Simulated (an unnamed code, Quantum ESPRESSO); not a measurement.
# Tuning the work function of W(100), part 2 of 7

Which overlayers raise and which lower the work function of W(100), and does electronegativity predict it?

Quantum ESPRESSO 7.5; plane-wave DFT, PBE, GBRV ultrasoft pseudopotentials; geometry by the unnamed code with PAW datasets.

So far. Step 2 (Geometry from the unnamed code, clean face): The relaxation lowers the energy by 24 meV an atom. Held were the atoms numbered 1, 2 and 3; the forces quoted are those on the free ones.

**3. Self-consistent run, clean face**

Open boundaries by another road: assume_isolated = 'esm' with bc1, the slab centred on z = 0.

Level of this step: plane-wave DFT, PBE, GBRV ultrasoft pseudopotentials (Quantum ESPRESSO 7.5).

File clean.esm.in:

```
&control
  prefix = 'clean.esm'
  outdir = './out'
  pseudo_dir = './pseudo'
  calculation = 'scf'
  tprnfor = .true.
/
&system
  ibrav = 0
  nat = 5
  ntyp = 1
  ecutwfc = 40
  ecutrho = 200
  occupations = 'smearing'
  smearing = 'mv'
  degauss = 0.02
  assume_isolated = 'esm'
  esm_bc = 'bc1'
/
&electrons
  conv_thr = 1e-07
  mixing_beta = 0.4
  electron_maxstep = 120
  mixing_mode = 'local-TF'
/
ATOMIC_SPECIES
  W   183.8400  w_pbe_v1.2.uspp.F.UPF
CELL_PARAMETERS angstrom
  3.16000000000000 0.00000000000000 0.00000000000000
  0.00000000000000 3.16000000000000 0.00000000000000
  0.00000000000000 0.00000000000000 22.32000000000000
ATOMIC_POSITIONS crystal
  W   0.000000000000 0.000000000000 -0.139612061118
  W   0.500000000000 0.500000000000 -0.068823530718
  W   0.000000000000 0.000000000000 0.001964999782
  W   0.500000000000 0.500000000000 0.075633152747
  W   -0.000000000000 0.000000000000 0.139612061118
K_POINTS automatic
  8 8 1 0 0 0
```

Started as:

```sh
OMP_NUM_THREADS=1 mpirun -n 4 pw.x -nk 4 -in clean.esm.in > clean.esm.out
```

The log of the run:

```text
Program PWSCF v.7.5 starts
[citation notice left out]

     Parallel version (MPI & OpenMP), running on       4 processor cores
     Number of MPI processes:                 4
     Threads/MPI process:                     1

     MPI processes distributed on     1 nodes
[...]
Current dimensions of program PWSCF are:
     Max number of different atomic species (ntypx) = 10
     Max number of k-points (npk) =  40000
     Max angular momentum in pseudopotentials (lmaxx) =  4
     Message from routine setup:
     using ibrav=0 with symmetry is DISCOURAGED, use correct ibrav instead

     K-points division:     npool     =       4
     Subspace diagonalization in iterative solution of the eigenvalue problem:
     a serial algorithm will be used

     G-vector sticks info
     --------------------
     sticks:   dense  smooth     PW     G-vecs:    dense   smooth      PW
     Sum         569     441    145                71885    51073    8983

     Using Slab Decomposition

     bravais-lattice index     =            0
     lattice parameter (alat)  =       5.9715  a.u.
     unit-cell volume          =    1504.0593 (a.u.)^3
     number of atoms/cell      =            5
     number of atomic types    =            1
     number of electrons       =        70.00
     number of Kohn-Sham states=           42
     kinetic-energy cutoff     =      40.0000  Ry
     charge density cutoff     =     200.0000  Ry
     scf convergence threshold =      1.0E-07
     mixing beta               =       0.4000
     number of iterations used =            8  local-TF  mixing
     Exchange-correlation= SLA  PW   PBE  PBE
                           (   1   4   3   4   0   0   0)

     Effective Screening Medium Method
     =================================
     Boundary Conditions: Vacuum-Slab-Vacuum
     total charge in unit cell        =   0.0000
     grid points for fit at edges     =        4

     celldm(1)=   5.971535  celldm(2)=   0.000000  celldm(3)=   0.000000
     celldm(4)=   0.000000  celldm(5)=   0.000000  celldm(6)=   0.000000

     crystal axes: (cart. coord. in units of alat)
               a(1) = (   1.000000   0.000000   0.000000 )
               a(2) = (   0.000000   1.000000   0.000000 )
               a(3) = (   0.000000   0.000000   7.063291 )

     reciprocal axes: (cart. coord. in units 2 pi/alat)
               b(1) = (  1.000000  0.000000  0.000000 )
               b(2) = (  0.000000  1.000000  0.000000 )
               b(3) = (  0.000000  0.000000  0.141577 )

     PseudoPot. # 1 for W  read from file:
     ./pseudo/w_pbe_v1.2.uspp.F.UPF
     Pseudo is Ultrasoft + core correction, Zval = 14.0
     Generated by new atomic code, or converted to UPF format
     Using radial grid of  923 points,  8 beta functions with:
                l(1) =   0
                l(2) =   0
                l(3) =   0
                l(4) =   1
                l(5) =   1
                l(6) =   2
                l(7) =   2
                l(8) =   3
     Q(r) pseudized with  6 coefficients,  rinner =    1.350   1.350   1.350
                                                       1.350   1.350   1.350
                                                       1.350

     atomic species   valence    mass     pseudopotential
     W                14.00   183.84000     W ( 1.00)

      8 Sym. Ops. (no inversion) found

   Cartesian axes

     site n.     atom                  positions (alat units)
         1        W      tau(   1) = (   0.0000000   0.0000000  -0.9861206  )
         2        W      tau(   2) = (   0.5000000   0.5000000  -0.4861206  )
         3        W      tau(   3) = (   0.0000000   0.0000000   0.0138794  )
         4        W      tau(   4) = (   0.5000000   0.5000000   0.5342190  )
         5        W      tau(   5) = (   0.0000000   0.0000000   0.9861206  )

     number of k points=    15  Marzari-Vanderbilt smearing, width (Ry)=  0.0200
                       cart. coord. in units 2pi/alat
        k(    1) = (   0.0000000   0.0000000   0.0000000), wk =   0.0312500
        k(    2) = (   0.0000000   0.1250000   0.0000000), wk =   0.1250000
        k(    3) = (   0.0000000   0.2500000   0.0000000), wk =   0.1250000
        k(    4) = (   0.0000000   0.3750000   0.0000000), wk =   0.1250000
        k(    5) = (   0.0000000  -0.5000000   0.0000000), wk =   0.0625000
        k(    6) = (   0.1250000   0.1250000   0.0000000), wk =   0.1250000
        k(    7) = (   0.1250000   0.2500000   0.0000000), wk =   0.2500000
        k(    8) = (   0.1250000   0.3750000   0.0000000), wk =   0.2500000
        k(    9) = (   0.1250000  -0.5000000   0.0000000), wk =   0.1250000
        k(   10) = (   0.2500000   0.2500000   0.0000000), wk =   0.1250000
[...]
k(   15) = (  -0.5000000  -0.5000000   0.0000000), wk =   0.0312500

     Dense  grid:    71885 G-vectors     FFT dimensions: (  27,  27, 192)

     Smooth grid:    51073 G-vectors     FFT dimensions: (  25,  25, 180)

     Initial potential from superposition of free atoms

     starting charge      69.4983, renormalised to      70.0000

     negative rho (up, down):  3.192E-01 0.000E+00
     Starting wfcs are   65 randomized atomic wfcs

     Self-consistent Calculation

     iteration #  1     ecut=    40.00 Ry     beta= 0.40
     Davidson diagonalization with overlap
     ethr =  1.00E-02,  avg # of iterations =  1.5

     negative rho (up, down):  3.196E-01 0.000E+00

     total energy              =    -795.25801176 Ry
     estimated scf accuracy    <       1.55397891 Ry

     iteration #  2     ecut=    40.00 Ry     beta= 0.40
[...]
negative rho (up, down):  3.246E-01 0.000E+00

[...]
total energy              =    -795.22970722 Ry
     estimated scf accuracy    <       0.71058255 Ry

     iteration #  3     ecut=    40.00 Ry     beta= 0.40
[...]
negative rho (up, down):  3.280E-01 0.000E+00

[...]
total energy              =    -795.22549415 Ry
     estimated scf accuracy    <       0.18164753 Ry

     iteration #  4     ecut=    40.00 Ry     beta= 0.40
[...]
negative rho (up, down):  3.278E-01 0.000E+00

[...]
total energy              =    -795.30152940 Ry
[...]
negative rho (up, down):  3.319E-01 0.000E+00

[...]
total energy              =    -795.31499236 Ry
     estimated scf accuracy    <       0.00524153 Ry

     iteration # 10     ecut=    40.00 Ry     beta= 0.40
[...]
negative rho (up, down):  3.321E-01 0.000E+00

[...]
total energy              =    -795.31395284 Ry
     estimated scf accuracy    <       0.00570753 Ry

     iteration # 11     ecut=    40.00 Ry     beta= 0.40
[...]
negative rho (up, down):  3.313E-01 0.000E+00

[...]
total energy              =    -795.31325961 Ry
     estimated scf accuracy    <       0.01827607 Ry

     iteration # 12     ecut=    40.00 Ry     beta= 0.40
[...]
negative rho (up, down):  3.310E-01 0.000E+00

[...]
total energy              =    -795.31005491 Ry
     estimated scf accuracy    <       0.00506544 Ry

     iteration # 13     ecut=    40.00 Ry     beta= 0.40
[...]
negative rho (up, down):  3.307E-01 0.000E+00

[...]
total energy              =    -795.31042087 Ry
     estimated scf accuracy    <       0.00061350 Ry

     iteration # 14     ecut=    40.00 Ry     beta= 0.40
[...]
c_bands:  1 eigenvalues not converged
[...]
negative rho (up, down):  3.306E-01 0.000E+00

[...]
total energy              =    -795.31093518 Ry
     estimated scf accuracy    <       0.00071574 Ry

[...]
iteration # 22     ecut=    40.00 Ry     beta= 0.40
[...]
negative rho (up, down):  3.309E-01 0.000E+00

[...]
total energy              =    -795.30739500 Ry
     estimated scf accuracy    <       0.00000031 Ry

     iteration # 23     ecut=    40.00 Ry     beta= 0.40
[...]
negative rho (up, down):  3.309E-01 0.000E+00

[...]
total energy              =    -795.30740775 Ry
     estimated scf accuracy    <       0.00000042 Ry

     iteration # 24     ecut=    40.00 Ry     beta= 0.40
[...]
negative rho (up, down):  3.309E-01 0.000E+00

[...]
total energy              =    -795.30734480 Ry
     estimated scf accuracy    <       0.00000016 Ry

     iteration # 25     ecut=    40.00 Ry     beta= 0.40
[...]
negative rho (up, down):  3.309E-01 0.000E+00

[...]
total energy              =    -795.30733806 Ry
     estimated scf accuracy    <       0.00000030 Ry

     iteration # 26     ecut=    40.00 Ry     beta= 0.40
[...]
negative rho (up, down):  3.309E-01 0.000E+00

[...]
total energy              =    -795.30733617 Ry
     estimated scf accuracy    <       0.00000033 Ry

     iteration # 27     ecut=    40.00 Ry     beta= 0.40
[...]
negative rho (up, down):  3.309E-01 0.000E+00

[...]
total energy              =    -795.30733636 Ry
     estimated scf accuracy    <       0.00000011 Ry

     iteration # 28     ecut=    40.00 Ry     beta= 0.40
[...]
negative rho (up, down):  3.309E-01 0.000E+00

[...]
total energy              =    -795.30732811 Ry
     estimated scf accuracy    <       0.00000015 Ry

     iteration # 29     ecut=    40.00 Ry     beta= 0.40
[...]
negative rho (up, down):  3.309E-01 0.000E+00

[...]
End of self-consistent calculation

          k = 0.0000 0.0000 0.0000 (  6381 PWs)   bands (ev):

   -78.3439 -78.2534 -78.1339 -78.0549 -77.9592 -42.7732 -42.7026 -42.7026
   -42.6625 -42.5726 -42.4786 -42.4786 -42.2935 -42.2935 -42.1611 -41.9619
   -41.9619 -41.9204 -41.7972 -41.7972 -13.0388 -11.2040  -9.5858  -9.4671
    -8.9578  -8.5045  -8.2819  -6.6037  -5.3139  -5.3139  -5.0109  -4.8451
    -4.8451  -4.5570  -4.4242  -4.2555  -4.0936  -4.0868  -4.0868  -2.5452
    -2.4752  -2.4750

          k = 0.0000 0.1250 0.0000 (  6404 PWs)   bands (ev):

   -78.3388 -78.2504 -78.1270 -78.0577 -77.9650 -42.8185 -42.7974 -42.6718
   -42.6497 -42.5698 -42.4547 -42.4432 -42.4028 -42.2896 -42.0538 -42.0317
   -41.9812 -41.9005 -41.8245 -41.8056 -12.6898 -10.9510  -9.3941  -9.2270
    -8.8389  -8.4801  -7.9762  -6.6121  -5.7533  -5.6299  -5.6176  -4.9133
    -4.7794  -4.7786  -4.6333  -4.2370  -3.9657  -3.3241  -3.2670  -3.2379
    -2.9288  -2.2531

          k = 0.0000 0.2500 0.0000 (  6398 PWs)   bands (ev):

   -78.3265 -78.2427 -78.1076 -78.0652 -77.9817 -42.9463 -42.9039 -42.6590
   -42.6454 -42.5872 -42.4892 -42.3992 -42.3885 -42.2773 -42.0738 -42.0377
   -41.9960 -41.9080 -41.9022 -41.8040 -11.7426 -10.4032  -9.2377  -8.8111
    -8.5582  -8.3483  -6.9625  -6.5245  -6.3401  -5.9341  -5.8264  -5.3622
    -5.2755  -4.9757  -4.9069  -3.5358  -3.4816  -3.4138  -3.0870  -3.0037
    -2.8936  -2.7430

          k = 0.0000 0.3750 0.0000 (  6372 PWs)   bands (ev):

   -78.3141 -78.2338 -78.0795 -78.0739 -78.0069 -43.0546 -42.9826 -42.7839
   -42.6607 -42.4986 -42.4760 -42.4272 -42.2988 -42.2500 -42.1253 -42.0826
   -42.0123 -41.9898 -41.8886 -41.8019 -10.5473 -10.0889  -9.4042  -8.6029
    -8.3708  -7.5780  -7.0702  -6.8715  -5.9724  -5.8544  -5.8358  -5.3952
    -5.3651  -4.6770  -4.5856  -3.9287  -3.6115  -3.4707  -2.8485  -2.7892
    -2.4349  -2.1941

          k = 0.0000-0.5000 0.0000 (  6356 PWs)   bands (ev):

   -78.3090 -78.2296 -78.0780 -78.0572 -78.0279 -43.0942 -43.0133 -42.8258
   -42.6827 -42.5172 -42.4275 -42.4112 -42.2295 -42.2183 -42.1891 -42.1020
   -42.0910 -41.9472 -41.9194 -41.7935 -10.0686  -9.9639  -9.3533  -8.4942
    -8.4334  -7.2556  -7.0738  -6.8030  -6.5281  -6.0040  -5.6027  -5.5967
    -5.3143  -4.4219  -4.1672  -4.0320  -3.2460  -2.9280  -2.6534  -2.6433
    -2.5730  -1.9659

          k = 0.1250 0.1250 0.0000 (  6409 PWs)   bands (ev):

   -78.3343 -78.2476 -78.1205 -78.0600 -77.9702 -42.8354 -42.7884 -42.7578
   -42.6439 -42.5266 -42.5080 -42.4733 -42.3390 -42.3246 -42.0754 -42.0028
   -41.9742 -41.9473 -41.8311 -41.8032 -12.3523 -10.6736  -9.0819  -9.0739
    -8.6577  -8.1726  -7.9700  -6.7964  -6.1710  -6.0202  -5.8012  -5.2463
    -4.9159  -4.6707  -4.4576  -4.3557  -3.9001  -3.3703  -3.2090  -3.0329
    -2.6636  -1.9690

[...]
the Fermi energy is    -4.1893 ev

!    total energy              =    -795.30732888 Ry
     estimated scf accuracy    <          7.0E-09 Ry
     smearing contrib. (-TS)   =       0.00064385 Ry
     internal energy E=F+TS    =    -795.30797273 Ry

     The total energy is F=E-TS. E is the sum of the following terms:
     one-electron contribution =    8418.05611453 Ry
     hartree contribution      =   -4235.14110557 Ry
     xc contribution           =    -205.83826610 Ry
     ewald contribution        =   -4772.38471559 Ry

     convergence has been achieved in  29 iterations

     negative rho (up, down):  3.309E-01 0.000E+00

     Forces acting on atoms (cartesian axes, Ry/au):

     atom    1 type  1   force =     0.00000000    0.00000000    0.04606995
     atom    2 type  1   force =     0.00000000    0.00000000   -0.04551161
     atom    3 type  1   force =     0.00000000    0.00000000   -0.00237430
     atom    4 type  1   force =     0.00000000    0.00000000    0.00145102
     atom    5 type  1   force =     0.00000000    0.00000000    0.00046229

     Total force =     0.064821     Total SCF correction =     0.000430

[...]
=------------------------------------------------------------------------------=
   JOB DONE.
=------------------------------------------------------------------------------=
[...]
```

Numbers from this step:

| Quantity | Value |
| --- | --- |
| free energy | -10820.7075 eV |
| Fermi energy | -4.189 eV |
| vacuum line at the lower end of the cell, over the Fermi level | 4.243 eV |
| vacuum line at the upper end of the cell, over the Fermi level | 4.136 eV |

The potential energy, planar mean oscillates, so the rows of the table below give means over windows of 1 Å about each position, cut where the curve ends. Its maxima inside the range that stand out by 2 % of the span (Å: eV): -2.3: -8.02, -0.7: -8.53, 0.8: -7.78, 2.4: -10.1. Its minima: -3.0: -10.2, -1.5: -10.8, 0.0: -10.7, 1.7: -10.9, 3.0: -10.6.

Electrostatic potential energy of an electron; zero at the Fermi level. The potential energy, planar mean by z; means over each step:

z (Å), potential energy, planar mean (eV) and a bar from the least value:
```
      -11        4.2 ##############################
      -10        4.2 ##############################
       -9        4.2 ##############################
       -8        4.2 ##############################
       -7        4.2 ##############################
       -6        4.1 ##############################
       -5        3.4 ############################
       -4       -2.3 #################
       -3       -9.4 ##
       -2       -9.2 ###
       -1       -9.4 ##
        0      -10.1 #
        1       -8.6 ####
        2      -10.5 
        3      -10.0 #
        4       -2.3 #################
        5        3.3 ############################
        6        4.0 ##############################
        7        4.1 ##############################
        8        4.1 ##############################
        9        4.1 ##############################
       10        4.1 ##############################
       11        4.1 ##############################
```

The vacuum levels are read from the outermost 0.7 Å of the cell on either side.

The run needed 29 iterations to bring the estimated error under 1e-07 Ry; the largest force on any atom, held or free, is 1.18 eV/Å.

Inside the slab this potential holds the local part of the pseudopotentials, which can be repulsive at the nuclei; only its value in the vacuum has a meaning of its own.

[end of part 2 of 7]

[Logs are printed without paths, hosts, clocks, repeated set-up lines and the standing remarks that a program may print on its own settings, such as how far it seeks lower states.]

[Hosts, paths, dates, database ids (printed as entryN), source tags and the programs' standing remarks are cut or masked in the printed files.]

[Maps of the electrostatic potential energy from the unnamed code leave out the sawtooth potential of an applied field or a dipole correction, so their vacuum need not be flat; planar profiles and work functions include it.]
